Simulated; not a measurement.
Entries from a set of simulations; values are calculated unless marked as measured.

### ScAl2Ru2: relaxing a made-up structure

Symmetry: P-3m1, No. 164, trigonal system. Conventional cell: a = 4.378 Å, b = 4.378 Å, c = 5.102 Å, α = 90.00°, β = 90.00°, γ = 120.00°. Nearest to Ru lie 5 Al at 2.49 to 2.68 Å and 3 Sc at 2.67 Å. Sc has 6 Ru at 2.67 Å nearest. Nearest to Al lie 5 Ru at 2.49 to 2.68 Å. Farther neighbours are not listed.

```
method               : DFT, PBE, plane-wave PAW, files of the set soft_1, scalar-relativistic, no spin, cell and ions relaxed at zero pressure; PAW set soft_1 (and 1 further level or step)
program              : unnamed code
settings of one run  : cutoff 420 eV, 7×7×5 k-mesh, Fermi-Dirac occupations, smearing width 0.05 eV, PAW set soft 1
cost                 : 2 runs, 20 s in all on 4 threads of Arm Neoverse N1, shared host (the runs of this entry)
notes                : Bands cross the Fermi level, so it is a metal or semimetal at this level. The electron count is odd, which forces that without spin polarisation or a larger cell. The runs have no spin, and magnetism wasn’t tested.
space group, relaxed : P-3m1
conventional cell    : a = 4.378, b = 4.378, c = 5.102 Å; α = 90.0°, β = 90.0°, γ = 120.0°
volume per atom      : 16.93 Å³ (guess 16.77)
```

ScAl2Ru2 relaxes to P-3m1 with a = 4.378, b = 4.378 and c = 5.102 Å. The guessed volume was near the relaxed one.

[Logs are printed without paths, hosts, clocks, repeated set-up lines and the standing remarks that a program may print on its own settings, such as how far it seeks lower states.]

[Hosts, paths, dates, database ids (printed as entryN), source tags and the programs' standing remarks are cut or masked in the printed files.]
